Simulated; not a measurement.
# Where P_B puts its levels in the gap of BP (F-43m), part 2 of 2

Aim: at which Fermi levels does P_B in BP (F-43m) change its charge? The model is a cell of 54 host atoms with 1 B taken out and 1 P put in.

Place-levels on r2SCAN runs: charge-transition levels and formation energies with image-charge correction and potential alignment at the atomic sites; PAW set soft_1.

So far: Starting point; Charge states.

**3. place-levels, r2SCAN**

A charged cell interacts with its images and the background, and its potential has another zero than the host's. place-levels removes the first by a point-charge model, screened by the static dielectric constant since the ions have relaxed around the charge, and the second by comparing potentials at atoms far from the defect.

The host is a run of the defect-free crystal in the same cutoffs, grids and k-points, so that basis and sampling errors cancel in part in the differences. The host is run in a cell of 2 atoms on a matching mesh. Its band edges are searched through the zone by a band path, so the gap is smaller than, or equal to, that on the mesh. Chemical potentials are energies per atom of B (alpha-rhombohedral (B12)) and P (black phosphorus), run with the same functional and cutoff.

levels.point.yaml reads:

```yaml
host:
  run: host.point.run
states: [qm2.point.run, qm1_M1.point.run, q0.point.run, qp1_M1.point.run, qp2.point.run, qm2_M2.point.run, q0_M2.point.run]
geometry_from:
  qm2.point.run: qm2.relax.run
  qm1_M1.point.run: qm1_M1.relax.run
  q0.point.run: q0.relax.run
  qp1_M1.point.run: qp1_M1.relax.run
  qp2.point.run: qp2.relax.run
  qm2_M2.point.run: qm2_M2.relax.run
  q0_M2.point.run: q0_M2.relax.run
  host.point.run: host.relax.run
chemical_potentials:
  B:
    energy: -156.554104
    dataset: <sha256 of the dataset>
  P:
    energy: -759.166194
    dataset: "<sha256 of the dataset>"
epsilon: 9.31
static_epsilon: 9.42
vertical:
  - { from: qm2.point.run, to: qm2.point_neutral.run }
  - { from: qm1_M1.point.run, to: qm1_M1.point_neutral.run }
  - { from: qp1_M1.point.run, to: qp1_M1.point_neutral.run }
  - { from: qp2.point.run, to: qp2.point_neutral.run }
  - { from: qm2_M2.point.run, to: qm2_M2.point_neutral.run }
```

The run is started by

```
$ dft place-levels levels.point.yaml -- --threads 4 --pin off --max-ram 7536MiB
```

Numbers of over 12 decimals in the logs are rounded to 6 here.

The log of the run:

```text
[... repeated set-up lines and file paths are left out, and long positions are rounded to six places ...]
(+2/+1) 0.613 eV above the valence edge, 0.794 eV under the conduction edge
(+1/0) 1.100 eV above the valence edge, 0.307 eV under the conduction edge
(0/-1) 1.493 eV above the valence edge (+2.044 eV without the band-filling correction), in the conduction band; not on the lower envelope
(-1/-2) 1.453 eV above the valence edge (+2.507 eV without the band-filling correction), in the conduction band; not on the lower envelope
(0/-2) 1.473 eV above the valence edge (+2.275 eV without the band-filling correction), in the conduction band: charges between them are lowest nowhere
formation energy of charge +2: +2.215 eV with the Fermi level at the valence edge
formation energy of charge +1: +2.828 eV with the Fermi level at the valence edge
formation energy of charge 0: +3.928 eV with the Fermi level at the valence edge
formation energy of charge -1: +5.421 eV with the Fermi level at the valence edge
formation energy of charge -2: +6.874 eV with the Fermi level at the valence edge
vertical -2 to 0: no energy, since no alignment is typed
  the change from vertical[0].from (qm2.point.run) to vertical[0].to (qm2.point_neutral.run): by its potential at epsilon 9.31 it stands at 0.619 0.277 0.619, with an rms radius of about 2.9 Å (1.7 1.6 1.7 Å across the planes of the cell's vectors); [...]
vertical -1 to 0: no energy, since no alignment is typed
  the change from vertical[1].from (qm1_M1.point.run) to vertical[1].to (qm1_M1.point_neutral.run): by its potential at epsilon 9.31 it stands at 0.622 0.289 0.611, with an rms radius of about 2.7 Å (1.6 1.6 1.5 Å across the planes of the cell's vectors); [...]
vertical +1 to 0: no energy, since no alignment is typed
  the change from vertical[2].from (qp1_M1.point.run) to vertical[2].to (qp1_M1.point_neutral.run): by its potential at epsilon 9.31 it stands at 0.622 0.290 0.622, with an rms radius of about 3.9 Å (2.2 2.2 2.2 Å across the planes of the cell's vectors); [...]
vertical +2 to 0: no energy, since no alignment is typed
  the change from vertical[3].from (qp2.point.run) to vertical[3].to (qp2.point_neutral.run): by its potential at epsilon 9.31 it stands at 0.623 0.289 0.623, with an rms radius of about 3.7 Å (2.1 2.1 2.1 Å across the planes of the cell's vectors); [...]
vertical -2 to 0: no energy, since no alignment is typed
  the change from vertical[4].from (qm2_M2.point.run) to vertical[4].to (qm2_M2.point_neutral.run): by its potential at epsilon 9.31 it stands at 0.614 0.281 0.614, with an rms radius of about 3.2 Å (1.9 1.9 1.9 Å across the planes of the cell's vectors); [...]
  edges by r2scan, gap 1.407 eV; the host is sampled to repeats of 19.25 Å
  the defect's cells are sampled to repeats of 19.25 Å, like sampling
  charge +2: -25369.4468 eV with its correction of +1.286 eV, at epsilon 9.42, aligned at sites: +0.1279 eV, mean over 19 atomic sites at or beyond 4.81 Å from the defect at [0.6667, 0.3333, 0.6667], with +0.000000 for the charge's moments and without [...]
  charge +1: -25359.6043 eV with its correction of +0.435 eV, at epsilon 9.42, aligned at sites: +0.1775 eV, mean over 19 atomic sites at or beyond 4.81 Å from the defect at [0.6667, 0.3333, 0.6667], with +0.000000 for the charge's moments and without [...]
  charge 0: +0.000 eV for its dipole among its images, +0.000 omitted
  charge -1: -25338.0009 eV with its correction of -0.031 eV, at epsilon 9.42, aligned at sites: +0.2883 eV, mean over 19 atomic sites at or beyond 4.81 Å from the defect at [0.6667, 0.3333, 0.6667], with +0.000000 for the charge's moments and without [...]
  charge -2: -25326.2647 eV with its correction of +0.340 eV, at epsilon 9.42, aligned at sites: +0.3449 eV, mean over 19 atomic sites at or beyond 4.81 Å from the defect at [0.6667, 0.3333, 0.6667], with +0.000000 for the charge's moments and without [...]
  charge 0: states[6] (q0_M2.point.run) stands 0.466 eV higher, with a moment of 2.00 μB against 0.00
  charge -2: states[5] (qm2_M2.point.run) stands 0.099 eV higher, with a moment of 2.00 μB against 0.00
  of states[4] (qp2.point.run): it parts from the run at its places by a charge that spreads by about 2.1 Å along one vector (1.4 Å or more is wide), by its potential at epsilon 9.31, taken for that of held ions (one typed too small widens it), where the cell [...]
  of states[3] (qp1_M1.point.run): it parts from the run at its places by a charge that spreads by about 2.2 Å along one vector (1.4 Å or more is wide), by its potential at epsilon 9.31, taken for that of held ions (one typed too small widens it), where the [...]
  of states[2] (q0.point.run): its alignment with the host at atomic sites is doubtful: the mean over the far sites moves by -0.0820 eV from their farther parts to their nearer, more than 0.05 eV. [...]
  of states[1] (qm1_M1.point.run): it parts from the run at its places by a charge that spreads by about 1.6 Å along one vector (1.4 Å or more is wide), by its potential at epsilon 9.31, taken for that of held ions (one typed too small widens it), where the [...]
  of states[0] (qm2.point.run): it parts from the run at its places by a charge that spreads by about 1.7 Å along one vector (1.4 Å or more is wide), by its potential at epsilon 9.31, taken for that of held ions (one typed too small widens it), where the cell [...]
  of states[6] (q0_M2.point.run): its moments are held at its close (magnetization.spin_locking), by a field of 0.173 eV a Bohr magneton, and its energy and levels are of the state that this holds: a run that lets them go can end lower; band_overlap_at_count; [...]
  of states[5] (qm2_M2.point.run): it parts from the run at its places by a charge that spreads by about 1.9 Å along one vector (1.4 Å or more is wide), by its potential at epsilon 9.31, taken for that of held ions (one typed too small widens it), where the [...]
  of vertical[0].from (qm2.point.run): band_overlap_at_count; of the run under geometry_from: band_overlap_at_count; [...]
  of vertical[1].from (qm1_M1.point.run): band_overlap_at_count; stability_check_not_made; of the run under geometry_from: band_overlap_at_count; [...]
  of vertical[2].from (qp1_M1.point.run): stability_check_not_made; [...]
  of vertical[3].from (qp2.point.run): it parts from the run at its places by a charge that spreads by about 2.1 Å along one vector (1.4 Å or more is wide), by its potential at epsilon 9.31, taken for that of held ions (one typed too small widens it), where [...]
  of vertical[4].from (qm2_M2.point.run): band_overlap_at_count; stability_check_not_made; of the run under geometry_from: band_overlap_at_count; [...]
```

Wall time 0.96 s (4 threads of Arm Neoverse N1, shared host).

Under r2SCAN the gap is 1.41 eV, (+2/+1) 0.61, (+1/0) 1.10, (0/−1) 1.49 (outside the gap) (with band filling), (−1/−2) 1.45 (outside the gap) (with band filling) eV.

Levels between the charges placed, in eV above the valence top:

```
        gap (eV)  (+2/+1)  (+1/0)  (0/−1)  (−1/−2)
r2SCAN      1.41     0.61    1.10    1.49     1.45
```

Corrections by state:

```
charge  moment (μB)  image terms and alignment (eV)  band filling (eV)  ε used  over the lowest of its charge, as the program ranks them, band filling apart (eV)
    +2          0.0                           1.286                  -    9.42                                                                              0.000
    +1          1.0                           0.435                  -    9.42                                                                              0.000
     0          0.0                           0.000                  -       -                                                                              0.000
    −1          1.0                          -0.031             -0.551    9.42                                                                              0.000
    −2          0.0                           0.340             -1.604    9.42                                                                              0.000
     0          2.0                           0.000                  -       -                                                                              0.466
    −2          2.0                           0.304                  -    9.42                                                                              0.099
```

The charged structures listed were also run neutral, and place-levels reads from each pair, by the potential or the spins, how wide the charge is by which they differ; that can be the carrier of either run.

```
charge  rms radius (Å)  spread where it is widest against the cell (Å)  wide from (Å)  reading
    +2             3.7                                            2.13           1.36     wide
    +1             3.9                                            2.25           1.36     wide
    −1             2.7                                            1.57           1.36     wide
    −2             2.9                                            1.70           1.36     wide
```

The neutral runs of these pairs need not share the spin of the lowest neutral state, and very wide values only mean spread over the cell.

From the program's caveats on the states, each cut to its opening words:

- charge +2: it parts from the run at its places by a charge that spreads by about 2.1 Å along one vector (1.4 Å or more is wide), by its potential at epsilon 9.31, taken [...]
- charge +2: its alignment with the host at atomic sites is doubtful: the mean over the far sites moves by -0.1701 eV from their farther parts to their nearer, more than [...]
- charge +1 (1 μB): it parts from the run at its places by a charge that spreads by about 2.2 Å along one vector (1.4 Å or more is wide), by its potential at epsilon 9.31, taken [...]
- charge +1 (1 μB): its alignment with the host at atomic sites is doubtful: the mean over the far sites moves by -0.1142 eV from their farther parts to their nearer, more than [...]
- charge +1 (1 μB), −1 (1 μB), 0 (2 μB), −2 (2 μB): flagged: stability check not made
- charge 0: its alignment with the host at atomic sites is doubtful: the mean over the far sites moves by -0.0820 eV from their farther parts to their nearer, more than [...]
- charge −1 (1 μB): it parts from the run at its places by a charge that spreads by about 1.6 Å along one vector (1.4 Å or more is wide), by its potential at epsilon 9.31, taken [...]
- charge −1 (1 μB): a band-filling correction moves a carrier to the host's band edge, which changes its energy by -0.551 eV
- charge −1 (1 μB), −2, 0 (2 μB), −2 (2 μB): filled levels lie above empty ones at the fixed electron count
- charge −2: it parts from the run at its places by a charge that spreads by about 1.7 Å along one vector (1.4 Å or more is wide), by its potential at epsilon 9.31, taken [...]
- charge −2: a band-filling correction moves a carrier to the host's band edge, which changes its energy by -1.604 eV
- charge 0 (2 μB): its moments are held at its close (magnetization.spin_locking), by a field of 0.173 eV a Bohr magneton, and its energy and levels are of the state that this [...]
- charge −2 (2 μB): it parts from the run at its places by a charge that spreads by about 1.9 Å along one vector (1.4 Å or more is wide), by its potential at epsilon 9.31, taken [...]

The host's formation energy from the elements is -0.484 eV per atom; it sets how far the chemical potentials can move.

Limit set by the element alone; other compounds of these elements are not counted. Chemical potentials from the elements' reference states: B 0.00 eV, P -0.97 eV. Formation energy by charge state (B-rich; gap 1.41 eV):

```
charge  at valence top (eV)  at conduction bottom (eV)  correction included (eV)
    +2                 3.18                       6.00                      1.29
    +1                 3.80                       5.20                      0.44
     0                 4.90                       4.90                      0.00
    −1                 6.39                       4.98                     -0.58
    −2                 7.84                       5.03                     -1.26
```

```json
{"Fermi level (eV)": "0.00", "lowest formation energy (eV)": "3.18"}
{"Fermi level (eV)": "0.13", "lowest formation energy (eV)": "3.44"}
{"Fermi level (eV)": "0.26", "lowest formation energy (eV)": "3.69"}
{"Fermi level (eV)": "0.38", "lowest formation energy (eV)": "3.95"}
{"Fermi level (eV)": "0.51", "lowest formation energy (eV)": "4.21"}
{"Fermi level (eV)": "0.64", "lowest formation energy (eV)": "4.44"}
{"Fermi level (eV)": "0.77", "lowest formation energy (eV)": "4.56"}
{"Fermi level (eV)": "0.90", "lowest formation energy (eV)": "4.69"}
{"Fermi level (eV)": "1.02", "lowest formation energy (eV)": "4.82"}
{"Fermi level (eV)": "1.15", "lowest formation energy (eV)": "4.90"}
{"Fermi level (eV)": "1.28", "lowest formation energy (eV)": "4.90"}
{"Fermi level (eV)": "1.41", "lowest formation energy (eV)": "4.90"}
```

Limit set by the element alone; other compounds of these elements are not counted. Chemical potentials from the elements' reference states: P 0.00 eV, B -0.97 eV. Formation energy by charge state (P-rich; gap 1.41 eV):

```
charge  at valence top (eV)  at conduction bottom (eV)  correction included (eV)
    +2                 1.25                       4.06                      1.29
    +1                 1.86                       3.27                      0.44
     0                 2.96                       2.96                      0.00
    −1                 4.45                       3.05                     -0.58
    −2                 5.91                       3.09                     -1.26
```

(Fermi level (eV), lowest formation energy (eV)): (0.00, 1.25), (0.13, 1.50), (0.26, 1.76), (0.38, 2.01), (0.51, 2.27), (0.64, 2.50), (0.77, 2.63), (0.90, 2.76), (1.02, 2.88), (1.15, 2.96), (1.28, 2.96), (1.41, 2.96)

**4. place-levels, PBEsol**

PBEsol on the same structure is run to see how far the result rests on the functional, though not on the errors that semilocal functionals share.

qm2.pbesol/input.yaml reads:

```yaml
crystal:
  checkpoint: "../qm2.relax.run"
  host: checkpoint
total_charge: -2
basis:
  ecutwfc: 420
  xc_grid: 2
hamiltonian:
  xc: pbesol
  pseudopotentials: { kind: paw, paw: { folder: soft_1 }, xc_functional: pbe }
kpoints:
  mp_grid: { grid: [2, 2, 2], shift: [0.5, 0.5, 0.5] }
scf:
  occupations: { method: fermi_dirac, width: 0.01 }
  max_iter: 100
output:
  forces: true
  eigenvalues: true
  charged_corrections:
    epsilon: 9.31
    static_epsilon: 9.42
    defect_position: [0.666667, 0.333333, 0.666667]
  eigenstates: { localisation: true }
  populations: true
checkpoint:
  write: "../qm2.pbesol.run"
  compress: false
  write_wavefunctions: false
  write_every: 100000
```

Run time: 55 s. Hardware: 4 threads; peak memory 2.1 GiB; 3.6 min of CPU time.

levels.pbesol.yaml reads:

```yaml
host:
  run: host.pbesol.run
states: [qm2.pbesol.run, qm1_M1.pbesol.run, q0.pbesol.run, qp1_M1.pbesol.run, qp2.pbesol.run, qm2_M2.pbesol.run, q0_M2.pbesol.run]
geometry_from:
  qm2.pbesol.run: qm2.relax.run
  qm1_M1.pbesol.run: qm1_M1.relax.run
  q0.pbesol.run: q0.relax.run
  qp1_M1.pbesol.run: qp1_M1.relax.run
  qp2.pbesol.run: qp2.relax.run
  qm2_M2.pbesol.run: qm2_M2.relax.run
  q0_M2.pbesol.run: q0_M2.relax.run
  host.pbesol.run: host.relax.run
chemical_potentials:
  B:
    energy: -152.669504
    dataset: <sha256 of the dataset>
  P:
    energy: -740.035429
    dataset: "<sha256 of the dataset>"
```

The run is started by

```
$ dft place-levels levels.pbesol.yaml -- --threads 4 --pin off --max-ram 7536MiB
```

The log of the run:

```text
(+2/+1) 0.355 eV above the valence edge, 0.772 eV under the conduction edge
(+1/0) 0.809 eV above the valence edge, 0.318 eV under the conduction edge
[...]
formation energy of charge +2: +2.065 eV with the Fermi level at the valence edge
formation energy of charge +1: +2.420 eV with the Fermi level at the valence edge
formation energy of charge 0: +3.229 eV with the Fermi level at the valence edge
formation energy of charge -1: +4.356 eV with the Fermi level at the valence edge
formation energy of charge -2: +5.483 eV with the Fermi level at the valence edge
  edges by pbesol, gap 1.127 eV; the host is sampled to repeats of 19.25 Å
[... the lines on each state left out ...]
```

Wall time 0.56 s (4 threads).

Under PBEsol the gap is 1.13 eV, (+2/+1) 0.36, (+1/0) 0.81, (0/−1) 1.13 (with band filling), (−1/−2) 1.13 (with band filling) eV; the stage before (r2SCAN) gave a gap of 1.41 eV and levels within 0.37 eV of these.

**5. Cost and result**

Levels between neighbouring charges, in eV above each run's own valence top:

```
                                                 gap (eV)  (+2/+1)  (+1/0)  (0/−1)  (−1/−2)  CPU time a state at this stage (restarts are quicker than cold starts)
                     r2SCAN, 2×2×2 shifted mesh      1.41     0.61    1.10    1.49     1.45                                                                 4.6 min
PBEsol on r2SCAN structures, 2×2×2 shifted mesh      1.13     0.36    0.81    1.13     1.13                                                                 5.9 min
```

**6. Outcome**

```json
{
 "gap of the host": "1.41 eV (r2SCAN)",
 "level (plus 2/plus 1)": "0.61 eV above the valence top",
 "level (plus 1/0)": "1.10 eV above the valence top",
 "level (0/minus 1)": "1.49 eV above the valence top, past the conduction bottom, not a change between lowest states (2.04 eV above the valence top without the band-filling term)",
 "level (minus 1/minus 2)": "1.45 eV above the valence top, past the conduction bottom, not a change between lowest states (2.51 eV above the valence top without the band-filling term)",
 "lowest of the charges placed, just above the valence top (0.02 eV)": "+2",
 "lowest of the charges placed, just below the conduction bottom (0.02 eV)": "0",
 "lowest formation energy at mid-gap of the charges run, B-rich": "4.50 eV",
 "lowest formation energy at mid-gap of the charges run, P-rich": "2.56 eV"
}
```

Of the charges placed (−2, −1, 0, +1 and +2), the lowest changes at 0.61 eV (+2/+1) and 1.10 eV (+1/0) above the valence top, in a gap of 1.41 eV. (+2/+1) and (+1/0) lie nearer to a band edge than the share of the finite-size correction in them (0.85 and 0.44 eV), and that correction holds for a localised charge alone. Charges above +2 were not placed, so these runs say nothing of levels that involve them. States placed: +2 at 0 μB; +1 at 1 μB; 0 at 0 μB and 2 μB; −1 at 1 μB; −2 at 0 μB and 2 μB. Other spin states or structures, where not listed, weren't placed. The program finds carriers beyond a band edge of the host and adds a band-filling term at charge −2 (-1.60 eV) and −1 (-0.55 eV); steps to such a charge show no bound level, and a defect level inside a band would be read the same way. The program doubts the alignment of potentials for at least one state, a sign that the cell is small. Limits: r2SCAN makes the gap too small and tends to spread out bound carriers.

[Logs are printed without paths, hosts, clocks, repeated set-up lines and the standing remarks that a program may print on its own settings, such as how far it seeks lower states.]

[Hosts, paths, dates, database ids (printed as entryN), source tags and the programs' standing remarks are cut or masked in the printed files.]

[Where a table of states has a column of steps, it counts the stored structures, which are thinned; the runs took as many ionic steps or more.]

[A defect's name tells the site on which it was built; relaxed atoms can leave that site.]

[For some hosts the program warned that the k-mesh of the response run may be too coarse for force constants and the static dielectric constant; such warnings are not shown here.]
